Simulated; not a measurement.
# Is ZrBPd in the AlB2 type a stable metal?

The plan: relax ZrBPd in the AlB2 type, check its phonons, and, if the lattice is stable, compute its Eliashberg function and ρ(T).

Calculated with an electronic-structure code; DFT PBEsol, scalar-relativistic, plane waves, PAW; PAW set soft_1.

The structure was built from a prototype and need not be the compound's stable phase.

## Step 1: The structure

Symmetry: P-6m2, No. 187, hexagonal system. The conventional cell has a = 3.670 Å, b = 3.670 Å, c = 3.854 Å, α = 90.00°, β = 90.00°, γ = 120.00°. Nearest to Zr lie 6 Pd at 2.86 Å and 6 B at 2.86 Å. B has 3 Pd at 2.12 Å and 6 Zr at 2.86 Å nearest. Nearest to Pd lie 3 B at 2.12 Å and 6 Zr at 2.86 Å. Farther neighbours are not listed.

## Step 2: Relaxation

Lattice constant and positions set the bands and the force constants, so the cell is relaxed first.

Input file input.yaml:

```yaml
crystal:
  lattice:
    - [3.67032, 0.0, 0.0]
    - [-1.83516, 3.17859, 0.0]
    - [0.0, 0.0, 3.85384]
  atoms:
    - { symbol: Zr, position: [0.0, 0.0, 0.0] }
    - { symbol: B, position: [0.33333333, 0.66666667, 0.5] }
    - { symbol: Pd, position: [0.66666667, 0.33333333, 0.5] }
kpoints:
  mp_grid: { grid: [9, 9, 8] }
hamiltonian:
  xc: pbesol
  pseudopotentials: { kind: paw, paw: { folder: soft_1 }, xc_functional: pbe }
scf:
  occupations: { method: gaussian, width: 0.1 }
output:
  forces: true
  stress: true
  eigenvalues: true
relax:
  adjacent_minimum: "off"
  f_tol: 0.005
  max_steps: 80
  cell: { stress_tol: 0.05 }
```

Started as:

```bash
dft run input.yaml --threads 4 --pin off --max-ram 12288MiB --backend cpu --events-out ev --progress --plain --runs-dir out
```

Numbers of over 12 decimals in the logs are rounded to 6 here.

The log of the run:

```text
Engine: dft, x86_64-unknown-linux-gnu
Pseudopotentials: kind: paw
Pseudopotential: Zr, paw, valence charge 12, recommended cutoff 420 eV (normal), soft_1/Zr.paw
Pseudopotential: B, paw, valence charge 3, recommended cutoff 420 eV (normal), soft_1/B.paw
Pseudopotential: Pd, paw, valence charge 18, recommended cutoff 420 eV (normal), soft_1/Pd.paw
Functional definition: PBEsol
  exchange = pbesol_x
  correlation = pbesol_c
Crystal: 3 atoms, lattice volume = 44.961 Å³
Basis set: ecut = 420 eV, 877 PW (Γ), exchange–correlation on 50×50×54 points (8 copies of the dense FFT grid, shifted against one another)
Bands: 21, of which v1, the nominal top of the filled ones, is band 17 counted from 1 (16 counted from 0)
Symmetry: 12 space group operations
Space group: P-6m2 (ITA 187), of the structure as read, at distance tolerance 3.6e-5 Å
k-points: 60 of 648 (time reversal used)
Non-local potential: Zr, projectors of the file, l = 0: 3, l = 1: 2, l = 2: 2, l = 3: 1
Non-local potential: B, projectors of the file, l = 0: 2, l = 1: 2, l = 2: 1
Non-local potential: Pd, projectors of the file, l = 0: 2, l = 1: 2, l = 2: 2, l = 3: 1
PAW form: soft (Blöchl's): semilocal exchange-correlation on the pseudo side does not see the compensation charge
PAW frozen core: Zr, regenerated for the run's functional, and the local potential with it (the file was generated under x = pbe(κ = 0.804, μ = 0.219515), c = pbe(β = 0.066725))
PAW frozen core: B, regenerated for the run's functional, and the local potential with it (the file was generated under x = pbe(κ = 0.804, μ = 0.219515), c = pbe(β = 0.066725))
PAW frozen core: Pd, regenerated for the run's functional, and the local potential with it (the file was generated under x = pbe(κ = 0.804, μ = 0.219515), c = pbe(β = 0.066725))
PAW one-centre angular grid: Zr, 590 points (default); XC on 64 Gauss nodes
PAW one-centre angular grid: B, 110 points (default); XC on 64 Gauss nodes
PAW one-centre angular grid: Pd, 590 points (default); XC on 64 Gauss nodes
Initial density: superposition of atomic densities (chi_scale 0.1, normalization cell, long waves kept (reshape's long-wave potential 0.00 eV rms))
Initial wavefunctions: pseudopotential atomic-orbital guess
Functional: x = pbesol(κ = 0.804, μ = 0.123457), c = pbesol(β = 0.046)
SCF iter   1: F=—  HF=-11204.114521 eV  |F-HF|=—  |Δ(HF+E_count)|=         —  Δρ=4.42e-1  dr2=1.50e2  ethr=3.10e-3  ⟨swp⟩=5.2  Hψ=4791  notcnv=0
preconditioner: auto → Kerker (q_TF=auto, 2.591 Å⁻¹)  [metal: Δε(μ)=0.017 eV  Ē_g=5.424 eV  σ=0.100 eV  W_gap=0.10  n_scr=20 (ndim 8)  ℏωp=22.8 eV  f_vac=0.000  D(μ)=5.23/eV (n_scr^D=70)]
SCF iter   2: F=—  HF=-11192.557821 eV  |F-HF|=—  |Δ(HF+E_count)|=    1.16e1  Δρ=1.88e-1  dr2=2.97e1  ethr=3.10e-3  ⟨swp⟩=3.4  Hψ=3264  notcnv=0  defer=4
SCF iter   3: F=—  HF=-11189.573716 eV  |F-HF|=—  |Δ(HF+E_count)|=    2.98e0  Δρ=4.96e-2  dr2=2.62e0  ethr=3.10e-3  ⟨swp⟩=2.1  Hψ=2525  notcnv=0  defer=7
SCF iter   4: F=—  HF=-11189.117216 eV  |F-HF|=—  |Δ(HF+E_count)|=   4.57e-1  Δρ=1.58e-2  dr2=2.05e-1  ethr=3.10e-3  ⟨swp⟩=2.7  Hψ=2649  notcnv=0  defer=9
SCF iter   5: F=—  HF=-11189.088588 eV  |F-HF|=—  |Δ(HF+E_count)|=   2.86e-2  Δρ=5.80e-3  dr2=3.44e-2  ethr=6.20e-4  ⟨swp⟩=2.0  Hψ=1492  notcnv=0  defer=9
SCF iter   6: F=—  HF=-11189.080966 eV  |F-HF|=—  |Δ(HF+E_count)|=   7.62e-3  Δρ=1.15e-3  dr2=1.02e-3  ethr=1.04e-4  ⟨swp⟩=2.0  Hψ=1443  notcnv=0  defer=9
SCF iter   7: F=—  HF=-11189.080781 eV  |F-HF|=—  |Δ(HF+E_count)|=   1.85e-4  Δρ=1.93e-4  dr2=2.42e-5  ethr=3.10e-6  ⟨swp⟩=2.1  Hψ=1774  notcnv=0  defer=10
SCF iter   8: F=—  HF=-11189.080770 eV  |F-HF|=—  |Δ(HF+E_count)|=   1.07e-5  Δρ=5.18e-5  dr2=2.36e-6  ethr=7.32e-8  ⟨swp⟩=2.1  Hψ=1993  notcnv=0  defer=10
SCF iter   9: F=-11189.080770 eV  HF=-11189.080770 eV  |F-HF|=3.93e-8  |Δ(HF+E_count)|=   5.39e-7  Δρ=8.89e-6  dr2=5.52e-8  ethr=3.03e-10  ⟨swp⟩=4.7  Hψ=5812  notcnv=0
SCF 1 converged in 9 iterations: F = -11189.080770 eV  dr2 = 5.52e-8
  greatest PAW one-centre occupation: 0.999 electrons in one spin orbital (limit 2), on the Pd atom at site 2 (counted from 0), in its partial waves of l = 0
relax step   1: F+E_penalty+E_count = -11189.08076980 eV  Δ(F+E_penalty+E_count) = +0.000e0 eV  max|allowed force component| = 1.712e-16 eV/Å  Δτ_max = 0.0000 Å  P = -4.195 GPa  Ω = 44.961 Å³  (9 SCF iters, dr2 threshold 1.00e-7 eV, accepted)
Crystal: 3 atoms, lattice volume = 42.405 Å³
Basis set: ecut = 420 eV, 841 PW (Γ), exchange–correlation on 50×50×54 points (8 copies of the dense FFT grid, shifted against one another)
Initial density: handed on by an earlier stage of this run
Initial wavefunctions: those handed on with the density
iter 1 solved again at ethr=6.06e-4 eV; its pass at ethr=3.10e-3 eV (dr2=2.00e-1 eV) is discarded
SCF iter   1: F=—  HF=-11189.141647 eV  |F-HF|=—  |Δ(HF+E_count)|=         —  Δρ=1.65e-2  dr2=1.99e-1  ethr=6.06e-4  ⟨swp⟩=1.0  Hψ=6870  notcnv=0
preconditioner: auto → none  [metal: Δε(μ)=0.014 eV  Ē_g=12.663 eV  σ=0.100 eV  W_gap=0.08  n_scr=8 (ndim 8)  ℏωp=27.3 eV  f_vac=0.000  D(μ)=3.22/eV (n_scr^D=28)]
SCF iter   2: F=—  HF=-11189.105226 eV  |F-HF|=—  |Δ(HF+E_count)|=   3.64e-2  Δρ=4.35e-3  dr2=1.29e-2  ethr=6.04e-4  ⟨swp⟩=2.0  Hψ=1879  notcnv=0
SCF iter   3: F=—  HF=-11189.101963 eV  |F-HF|=—  |Δ(HF+E_count)|=   3.26e-3  Δρ=1.23e-3  dr2=1.01e-3  ethr=3.92e-5  ⟨swp⟩=1.7  Hψ=1733  notcnv=0
SCF iter   4: F=—  HF=-11189.101765 eV  |F-HF|=—  |Δ(HF+E_count)|=   1.98e-4  Δρ=1.58e-4  dr2=4.23e-6  ethr=3.07e-6  ⟨swp⟩=2.1  Hψ=1663  notcnv=0
SCF iter   5: F=—  HF=-11189.101774 eV  |F-HF|=—  |Δ(HF+E_count)|=   8.84e-6  Δρ=3.39e-5  dr2=3.33e-7  ethr=1.28e-8  ⟨swp⟩=2.5  Hψ=2076  notcnv=0
SCF iter   6: F=-11189.101774 eV  HF=-11189.101774 eV  |F-HF|=1.84e-8  |Δ(HF+E_count)|=   1.67e-8  Δρ=8.65e-6  dr2=3.32e-8  ethr=9.09e-10  ⟨swp⟩=5.4  Hψ=5271  notcnv=0
SCF 2 converged in 6 iterations: F = -11189.101774 eV  dr2 = 3.32e-8
relax step   2: F+E_penalty+E_count = -11189.10177360 eV  Δ(F+E_penalty+E_count) = -2.100e-2 eV  max|allowed force component| = 7.710e-17 eV/Å  Δτ_max = 0.0000 Å  P = +5.689 GPa  Ω = 42.405 Å³  energy of the carried Pulay correction = +7.566e-4 eV  (6 SCF iters, dr2 threshold 3.00e-7 eV, accepted)
Crystal: 3 atoms, lattice volume = 43.397 Å³
Basis set: ecut = 420 eV, 865 PW (Γ), exchange–correlation on 50×50×54 points (8 copies of the dense FFT grid, shifted against one another)
iter 1 solved again at ethr=1.01e-4 eV; its pass at ethr=3.10e-3 eV (dr2=3.34e-2 eV) is discarded
SCF iter   1: F=—  HF=-11189.126023 eV  |F-HF|=—  |Δ(HF+E_count)|=         —  Δρ=6.72e-3  dr2=3.49e-2  ethr=1.01e-4  ⟨swp⟩=1.0  Hψ=6527  notcnv=0
preconditioner: auto → Kerker (q_TF=auto, 2.607 Å⁻¹)  [metal: Δε(μ)=0.037 eV  Ē_g=6.682 eV  σ=0.100 eV  W_gap=0.20  n_scr=20 (ndim 8)  ℏωp=23.2 eV  f_vac=0.000  D(μ)=2.76/eV (n_scr^D=22)]
SCF iter   2: F=—  HF=-11189.119609 eV  |F-HF|=—  |Δ(HF+E_count)|=   6.41e-3  Δρ=2.65e-3  dr2=1.86e-3  ethr=1.01e-4  ⟨swp⟩=2.0  Hψ=1672  notcnv=0
SCF iter   3: F=—  HF=-11189.119227 eV  |F-HF|=—  |Δ(HF+E_count)|=   3.82e-4  Δρ=1.18e-3  dr2=6.29e-4  ethr=5.62e-6  ⟨swp⟩=2.9  Hψ=2302  notcnv=0
SCF iter   4: F=—  HF=-11189.119074 eV  |F-HF|=—  |Δ(HF+E_count)|=   1.53e-4  Δρ=5.67e-4  dr2=1.27e-4  ethr=1.91e-6  ⟨swp⟩=1.5  Hψ=1426  notcnv=0
SCF iter   5: F=—  HF=-11189.119032 eV  |F-HF|=—  |Δ(HF+E_count)|=   4.19e-5  Δρ=1.20e-4  dr2=7.34e-6  ethr=3.84e-7  ⟨swp⟩=2.6  Hψ=2053  notcnv=0
SCF iter   6: F=-11189.119029 eV  HF=-11189.119029 eV  |F-HF|=9.89e-8  |Δ(HF+E_count)|=   2.52e-6  Δρ=1.41e-5  dr2=1.50e-7  ethr=9.09e-10  ⟨swp⟩=3.0  Hψ=5370  notcnv=0
SCF 3 converged in 6 iterations: F = -11189.119029 eV  dr2 = 1.50e-7
relax step   3: F+E_penalty+E_count = -11189.11902929 eV  Δ(F+E_penalty+E_count) = -1.726e-2 eV  max|allowed force component| = 1.126e-16 eV/Å  Δτ_max = 0.0000 Å  P = +1.171 GPa  Ω = 43.397 Å³  energy of the carried Pulay correction = +4.461e-4 eV  (6 SCF iters, dr2 threshold 3.00e-7 eV, accepted)
[...]
relax step   4: F+E_penalty+E_count = -11189.12479584 eV  Δ(F+E_penalty+E_count) = -5.767e-3 eV  max|allowed force component| = 3.315e-17 eV/Å  Δτ_max = 0.0000 Å  P = +0.457 GPa  Ω = 43.494 Å³  energy of the carried Pulay correction = +4.046e-4 eV  (5 SCF iters, dr2 threshold 3.00e-7 eV, accepted)
[...]
relax step   5: F+E_penalty+E_count = -11189.18613690 eV  Δ(F+E_penalty+E_count) = -6.134e-2 eV  max|allowed force component| = 1.619e-16 eV/Å  Δτ_max = 0.0000 Å  P = -0.670 GPa  Ω = 43.299 Å³  energy of the carried Pulay correction = +3.966e-4 eV  (6 SCF iters, dr2 threshold 3.00e-7 eV, accepted)
[...]
relax step   6: F+E_penalty+E_count = -11189.25746013 eV  Δ(F+E_penalty+E_count) = -7.132e-2 eV  max|allowed force component| = 1.804e-16 eV/Å  Δτ_max = 0.0000 Å  P = +0.220 GPa  Ω = 42.613 Å³  energy of the carried Pulay correction = +5.513e-4 eV  (6 SCF iters, dr2 threshold 3.00e-7 eV, accepted)
[...]
relax step   7: F+E_penalty+E_count = -11189.25465245 eV  Δ(F+E_penalty+E_count) = +2.808e-3 eV  max|allowed force component| = 1.449e-16 eV/Å  Δτ_max = 0.0000 Å  P = +0.515 GPa  Ω = 42.328 Å³  energy of the carried Pulay correction = +6.097e-4 eV  (6 SCF iters, dr2 threshold 3.00e-7 eV, rejected (line search))
[...]
relax step   8: F+E_penalty+E_count = -11189.26100549 eV  Δ(F+E_penalty+E_count) = -3.545e-3 eV  max|allowed force component| = 2.313e-16 eV/Å  Δτ_max = 0.0000 Å  P = -0.075 GPa  Ω = 42.571 Å³  energy of the carried Pulay correction = +5.488e-4 eV  (7 SCF iters, accepted)
[...]
relax step   9: F+E_penalty+E_count = -11189.26104040 eV  Δ(F+E_penalty+E_count) = -3.491e-5 eV  max|allowed force component| = 4.410e-16 eV/Å  Δτ_max = 0.0000 Å  P = -0.002 GPa  Ω = 42.564 Å³  energy of the carried Pulay correction = +5.524e-4 eV  (6 SCF iters, dr2 threshold 5.34e-8 eV, accepted)
Basis set: ecut = 420 eV, 851 PW (Γ), exchange–correlation on 54×54×48 points (8 copies of the dense FFT grid, shifted against one another)
Initial wavefunctions: pseudopotential atomic-orbital guess (no wavefunctions were taken with the density)
iter 1 solved again at ethr=3.18e-8 eV; its pass at ethr=3.10e-3 eV (dr2=1.05e-5 eV) is discarded
SCF iter   1: F=—  HF=-11189.261541 eV  |F-HF|=—  |Δ(HF+E_count)|=         —  Δρ=2.52e-4  dr2=1.69e-6  ethr=3.18e-8  ⟨swp⟩=3.0  Hψ=8521  notcnv=0
preconditioner: auto → none  [metal: Δε(μ)=0.022 eV  Ē_g=12.612 eV  σ=0.100 eV  W_gap=0.12  n_scr=8 (ndim 8)  ℏωp=27.3 eV  f_vac=0.000  D(μ)=2.43/eV (n_scr^D=20)]
SCF iter   2: F=—  HF=-11189.261537 eV  |F-HF|=—  |Δ(HF+E_count)|=   4.28e-6  Δρ=1.25e-4  dr2=3.93e-7  ethr=5.13e-9  ⟨swp⟩=2.1  Hψ=2251  notcnv=0
SCF iter   3: F=—  HF=-11189.261539 eV  |F-HF|=—  |Δ(HF+E_count)|=   2.06e-6  Δρ=1.76e-5  dr2=4.40e-8  ethr=1.19e-9  ⟨swp⟩=2.1  Hψ=1579  notcnv=0
SCF iter   4: F=—  HF=-11189.261539 eV  |F-HF|=—  |Δ(HF+E_count)|=   2.12e-8  Δρ=2.56e-6  dr2=4.27e-10  ethr=1.33e-10  ⟨swp⟩=2.3  Hψ=2061  notcnv=0
SCF iter   5: F=—  HF=-11189.261539 eV  |F-HF|=—  |Δ(HF+E_count)|=  8.66e-10  Δρ=3.10e-7  dr2=3.25e-11  ethr=1.29e-12  ⟨swp⟩=2.5  Hψ=2157  notcnv=0
SCF iter   6: F=-11189.261539 eV  HF=-11189.261539 eV  |F-HF|=0.00e0  |Δ(HF+E_count)|=    0.00e0  Δρ=4.46e-8  dr2=6.43e-13  ethr=1.00e-12  ⟨swp⟩=5.0  Hψ=4981  notcnv=0
SCF 10 converged in 6 iterations: F = -11189.261539 eV  dr2 = 6.43e-13
relax step  10: F+E_penalty+E_count = -11189.26153900 eV  Δ(F+E_penalty+E_count) = -4.986e-4 eV  max|allowed force component| = 4.503e-16 eV/Å  Δτ_max = 0.0000 Å  P = +0.018 GPa  Ω = 42.564 Å³  stress off target by 4.07e-2 GPa  SCF on the basis re-selected at this cell (its energy is not comparable with the rows above)  (6 SCF iters)
basis re-selected at this cell: Δ(F+E_penalty+E_count) = -4.986e-4 eV, ΔP = +0.020 GPa vs the last step (what re-selecting the basis moved, of the pressure what is left beyond the Pulay correction that the steps carried, after the strain that the cell walked since its last selection, with what the two solves' SCF thresholds leave and, on support functions, any second-order correction that the steps lacked; it is no measure of the basis error at this ecutwfc). The dense FFT grid was sized anew with the basis: this SCF ran on 27×27×24 points, the steps before it on 25×25×27, so part of this shift can come from that change (see relax.cell in the input reference). [rest of the remark cut]
SCF converged after 6 iterations
Free energy (F): -11189.261539 eV
Harris-Foulkes:  -11189.261539 eV  (|F-HF|=0.00e0)
Internal energy: -11189.249375 eV  (E = F + TS)
E sigma→0 (E₀):  -11189.255457 eV
Entropy (-TS):   -0.012164 eV (-4.055 meV/atom)
Fermi energy:    16.373578 eV
--- Per-component energies (eV) ---
  E_band       = -260.520571
  E_kinetic    = 810.766925
  E_local      = -2938.388801  (includes V_loc(G=0)·N_el)
  E_nonlocal   = 453.322397
  E_hartree    = 1166.619875
  E_xc         = -325.315857
  E_vxc        = -397.508925  (∫ρ·V_xc dr)
  E_paw        = -6728.096494  (= ΣΔE_a)
  E_vpaw       = -521.952122  (= ΣTr[D̂ρ^β])
  E_aug_tail   = 0.000196  (compensation charges beyond the density's cutoff)
  E_ewald      = -3628.640573
  E_core_change = 0.482957  (= ΣΔE_core)
  E_smearing   = -0.012164  (= −TS)
  E_closure    = 0.000000  (closes the sum)
  Σ components = -11189.261539   (vs F -11189.261539, Δ=0.00e0)
--- Forces (eV/Å), atoms counted from 1 ---
  atom   1  Zr     0.00000000     0.00000000     0.00000000
  atom   2  B     -0.00000000     0.00000000     0.00000000
  atom   3  Pd     0.00000000    -0.00000000    -0.00000000
  max |Σ_I F_I| component: 7.59e-16 eV/Å
--- Stress (GPa, compression-positive) ---
        0.040733       0.000000       0.000000
        0.000000       0.040733       0.000000
        0.000000       0.000000      -0.028500
  P = ⅓ Tr σ = 0.0177 GPa (0.177 kbar)
--- Band table (eV; the first three rows and the last of 60) ---
  k-point 0: bands = [... 13 lower, 12.8610, 15.9372, 15.9372, 16.2497, 18.4738, 19.5594, 19.5594, 21.3479]
  k-point 1: bands = [... 13 lower, 12.7590, 16.1468, 16.1468, 16.4127, 18.0271, 19.3835, 19.3835, 21.3644]
  k-point 2: bands = [... 13 lower, 12.4360, 15.8682, 16.7905, 16.7905, 18.4040, 19.1195, 19.1195, 21.2867]
  k-point 59: bands = [... 13 lower, 13.3817, 14.5976, 15.0531, 15.3620, 16.1171, 20.3222, 21.2645, 21.7388]
--- Relaxed structure (9 steps of the walk, 8 accepted, 1 SCFs on fresh bases) ---
  F+E_penalty+E_count = -11189.26153900 eV   max|allowed force component| = 4.503e-16 eV/Å   (the final SCF, on the basis selected at the relaxed cell)
  cell:  # Å, volume = 42.5642 Å³
    - [3.878797, 0, 6.487955554739527e-18]
    - [-1.939398, 3.359137, -3.2439777773697605e-18]
    - [6.812360788996911e-18, 0, 3.266777]
  atoms:
    - { symbol: Zr, position: [0, 0, 0] }
    - { symbol: B, position: [0.333333, 0.666667, 0.5] }
    - { symbol: Pd, position: [0.666667, 0.333333, 0.5] }
```

The job ended after 19 s (4 threads of Intel Xeon Platinum 8488C (Sapphire Rapids), shared host; peak memory 0.49 GiB).

The steps of the relaxation:

| step | energy less that of the first step (eV) | largest force component (eV/Å) | pressure (GPa) | volume (Å³) |
| --- | --- | --- | --- | --- |
| 1 | 0.0000 | 0.0000 | -4.19 | 44.96 |
| 2 | -0.0210 | 0.0000 | 5.69 | 42.41 |
| 3 | -0.0383 | 0.0000 | 1.17 | 43.40 |
| 4 | -0.0440 | 0.0000 | 0.46 | 43.49 |
| 5 | -0.1054 | 0.0000 | -0.67 | 43.30 |
| 6 | -0.1767 | 0.0000 | 0.22 | 42.61 |
| 7 | -0.1739 | 0.0000 | 0.52 | 42.33 |
| 8 | -0.1802 | 0.0000 | -0.07 | 42.57 |
| 9 | -0.1803 | 0.0000 | 0.00 | 42.56 |
| 10* | -0.1808 | 0.0000 | 0.02 | 42.56 |

Relaxation steps marked * repeat the geometry before them on a plane-wave basis chosen anew for their cell, so energy and pressure can jump there. Relaxation step 7 was tried and not accepted.

The run keeps the 12 symmetry operations that it works with, so distortions that break them were not tested.

| cell as run | before | after | change |
| --- | --- | --- | --- |
| a (Å) | 3.670 | 3.879 | +5.7 % |
| b (Å) | 3.670 | 3.879 | +5.7 % |
| c (Å) | 3.854 | 3.267 | -15.2 % |
| volume (Å³/atom) | 14.99 | 14.19 | -5.3 % |

The relaxed structure:

```xyz
3
Lattice="3.8788 0.0000 0.0000 -1.9394 3.3591 0.0000 0.0000 0.0000 3.2668" Properties=species:S:1:pos:R:3 pbc="T T T"
Zr    0.0000    0.0000    0.0000
B     0.0000    2.2394    1.6334
Pd    1.9394    1.1197    1.6334
```

This step gave:

- pressure: 0.01766 GPa
- volume per atom: 14.19 Å³/atom
- metallic on mesh: yes
- gap on the k-mesh: 0 eV

The largest force is now zero by symmetry and the largest stress component 0.041 GPa.

## Step 3: Tight relaxation

No force is left; the cell is relaxed once more with another smearing and tight thresholds.

input.yaml, the sections that differ from step 2:

```yaml
crystal:
  lattice:
    - [3.8787967575, 0.0, 0.0]
    - [-1.9393983788, 3.3591365281, 0.0]
    - [0.0, 0.0, 3.2667772006]
  atoms:
    - { symbol: Zr, position: [0.0, 0.0, 0.0] }
    - { symbol: B, position: [0.3333333333, 0.6666666667, 0.5] }
    - { symbol: Pd, position: [0.6666666667, 0.3333333333, 0.5] }
scf:
  occupations: { method: methfessel_paxton, width: 0.2 }
relax:
  adjacent_minimum: "off"
  f_tol: 0.001
  max_steps: 60
  cell: { stress_tol: 0.01 }
# kpoints, hamiltonian, output: as in step 2
```

The log of the run:

```text
[the first part of the log is left out]
  E_paw        = -6728.084910  (= ΣΔE_a)
  E_vpaw       = -521.931219  (= ΣTr[D̂ρ^β])
  E_aug_tail   = 0.000196  (compensation charges beyond the density's cutoff)
  E_ewald      = -3628.762575
  E_core_change = 0.482957  (= ΣΔE_core)
  E_smearing   = -0.002914  (= −TS)
  E_closure    = -0.000000  (closes the sum)
  Σ components = -11189.256314   (vs F -11189.256314, Δ=0.00e0)
[...]
--- Stress (GPa, compression-positive) ---
       -0.002642      -0.000000       0.000000
        0.000000      -0.002642       0.000000
        0.000000       0.000000      -0.002192
  P = ⅓ Tr σ = -0.0025 GPa (-0.025 kbar)
--- Band table (eV; the first three rows and the last of 60) ---
[...]
--- Relaxed structure (3 steps of the walk, 3 accepted, 1 SCFs on fresh bases) ---
[...]
cell:  # Å, volume = 42.5582 Å³
    - [3.881015, 2.8884043177901675e-11, 0.0]
    - [-1.940508, 3.361058, 0.0]
    - [0.0, 0.0, 3.262587]
  atoms:
    - { symbol: Zr, position: [0, 0, 0.0] }
    - { symbol: B, position: [0.333333, 0.666667, 0.500000] }
    - { symbol: Pd, position: [0.666667, 0.333333, 0.500000] }
```

Elapsed: 6.4 s, on 4 threads; peak memory 0.49 GiB.

The steps of the relaxation:

| step | energy less that of the first step (eV) | largest force component (eV/Å) | pressure (GPa) | volume (Å³) |
| --- | --- | --- | --- | --- |
| 1 | 0.0000 | 0.0000 | 0.02 | 42.56 |
| 2 | 0.0000 | 0.0000 | 0.12 | 42.53 |
| 3 | 0.0000 | 0.0000 | 0.00 | 42.56 |
| 4 | 0.0000 | 0.0000 | 0.00 | 42.56 |

The log counts 1 steps on a newly chosen plane-wave basis, not all of them marked here; energy and pressure can jump at such steps.

| conventional cell, symmetrised | before | after | change |
| --- | --- | --- | --- |
| a (Å) | 3.879 | 3.881 | +0.1 % |
| b (Å) | 3.879 | 3.881 | +0.1 % |
| c (Å) | 3.267 | 3.263 | -0.1 % |
| volume (Å³/atom) | 14.19 | 14.19 | -0.0 % |

The relaxed structure:

```
Zr B Pd
1.0
     3.88102    0.00000    0.00000
    -1.94051    3.36106    0.00000
     0.00000    0.00000    3.26259
Zr B Pd
1 1 1
Cartesian
  0.0000 0.0000 0.0000
  0.0000 2.2407 1.6313
  1.9405 1.1204 1.6313
```

This step gave:

```yaml
pressure: -0.002492 GPa
```

The largest force is now zero by symmetry and the largest stress component 0.0026 GPa, small enough for phonons.

(Continued in part 2 of 3.)

[Logs are printed without paths, hosts, clocks, repeated set-up lines and the standing remarks that a program may print on its own settings, such as how far it seeks lower states.]

[Hosts, paths, dates, database ids (printed as entryN), source tags and the programs' standing remarks are cut or masked in the printed files.]
